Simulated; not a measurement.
Records of electronic-structure calculations.

**Nb wire along [110], 23 atoms a period: bands along the axis**

The cell holds 23 atoms: 23 Nb. Its edges and angles: a = 16.730 Å, b = 16.162 Å, c = 4.515 Å, α = 90.0°, β = 90.0°, γ = 90.0°. Vacuum lies along a and b. The structure's axis is c.

```
method                                                      : DFT PBE, plane waves, PAW; relaxation of a wire's period; PAW set soft_1 (and 1 further level or step)
program                                                     : unnamed code
settings of one run                                         : cutoff 420 eV, 1×1×18 k-mesh, Fermi-Dirac occupations, smearing width 0.05 eV, PAW set soft 1
cost                                                        : 2 runs, 7.7 min in all on 4 threads of Intel Xeon Platinum 8259CL at 2.50GHz (Skylake/Cascade Lake), shared host (the runs of this entry)
notes                                                       : Values taken over the cell’s volume include its vacuum.
cell length, PBE                                            : 4.515 Å
ballistic conductance by band crossings, a lower bound, PBE : 8 G₀
```

Under PBE the cell's length is 4.51 Å, and the bands cross the Fermi level 8 times between Γ and Z, which gives a perfect wire at least 8 G₀ (opposite crossings within one step of the path cancel in such a count). No spin was allowed, though thin wires with open d shells can turn magnetic.

[Logs are printed without paths, hosts, clocks, repeated set-up lines and the standing remarks that a program may print on its own settings, such as how far it seeks lower states.]

[Hosts, paths, dates, database ids (printed as entryN), source tags and the programs' standing remarks are cut or masked in the printed files.]
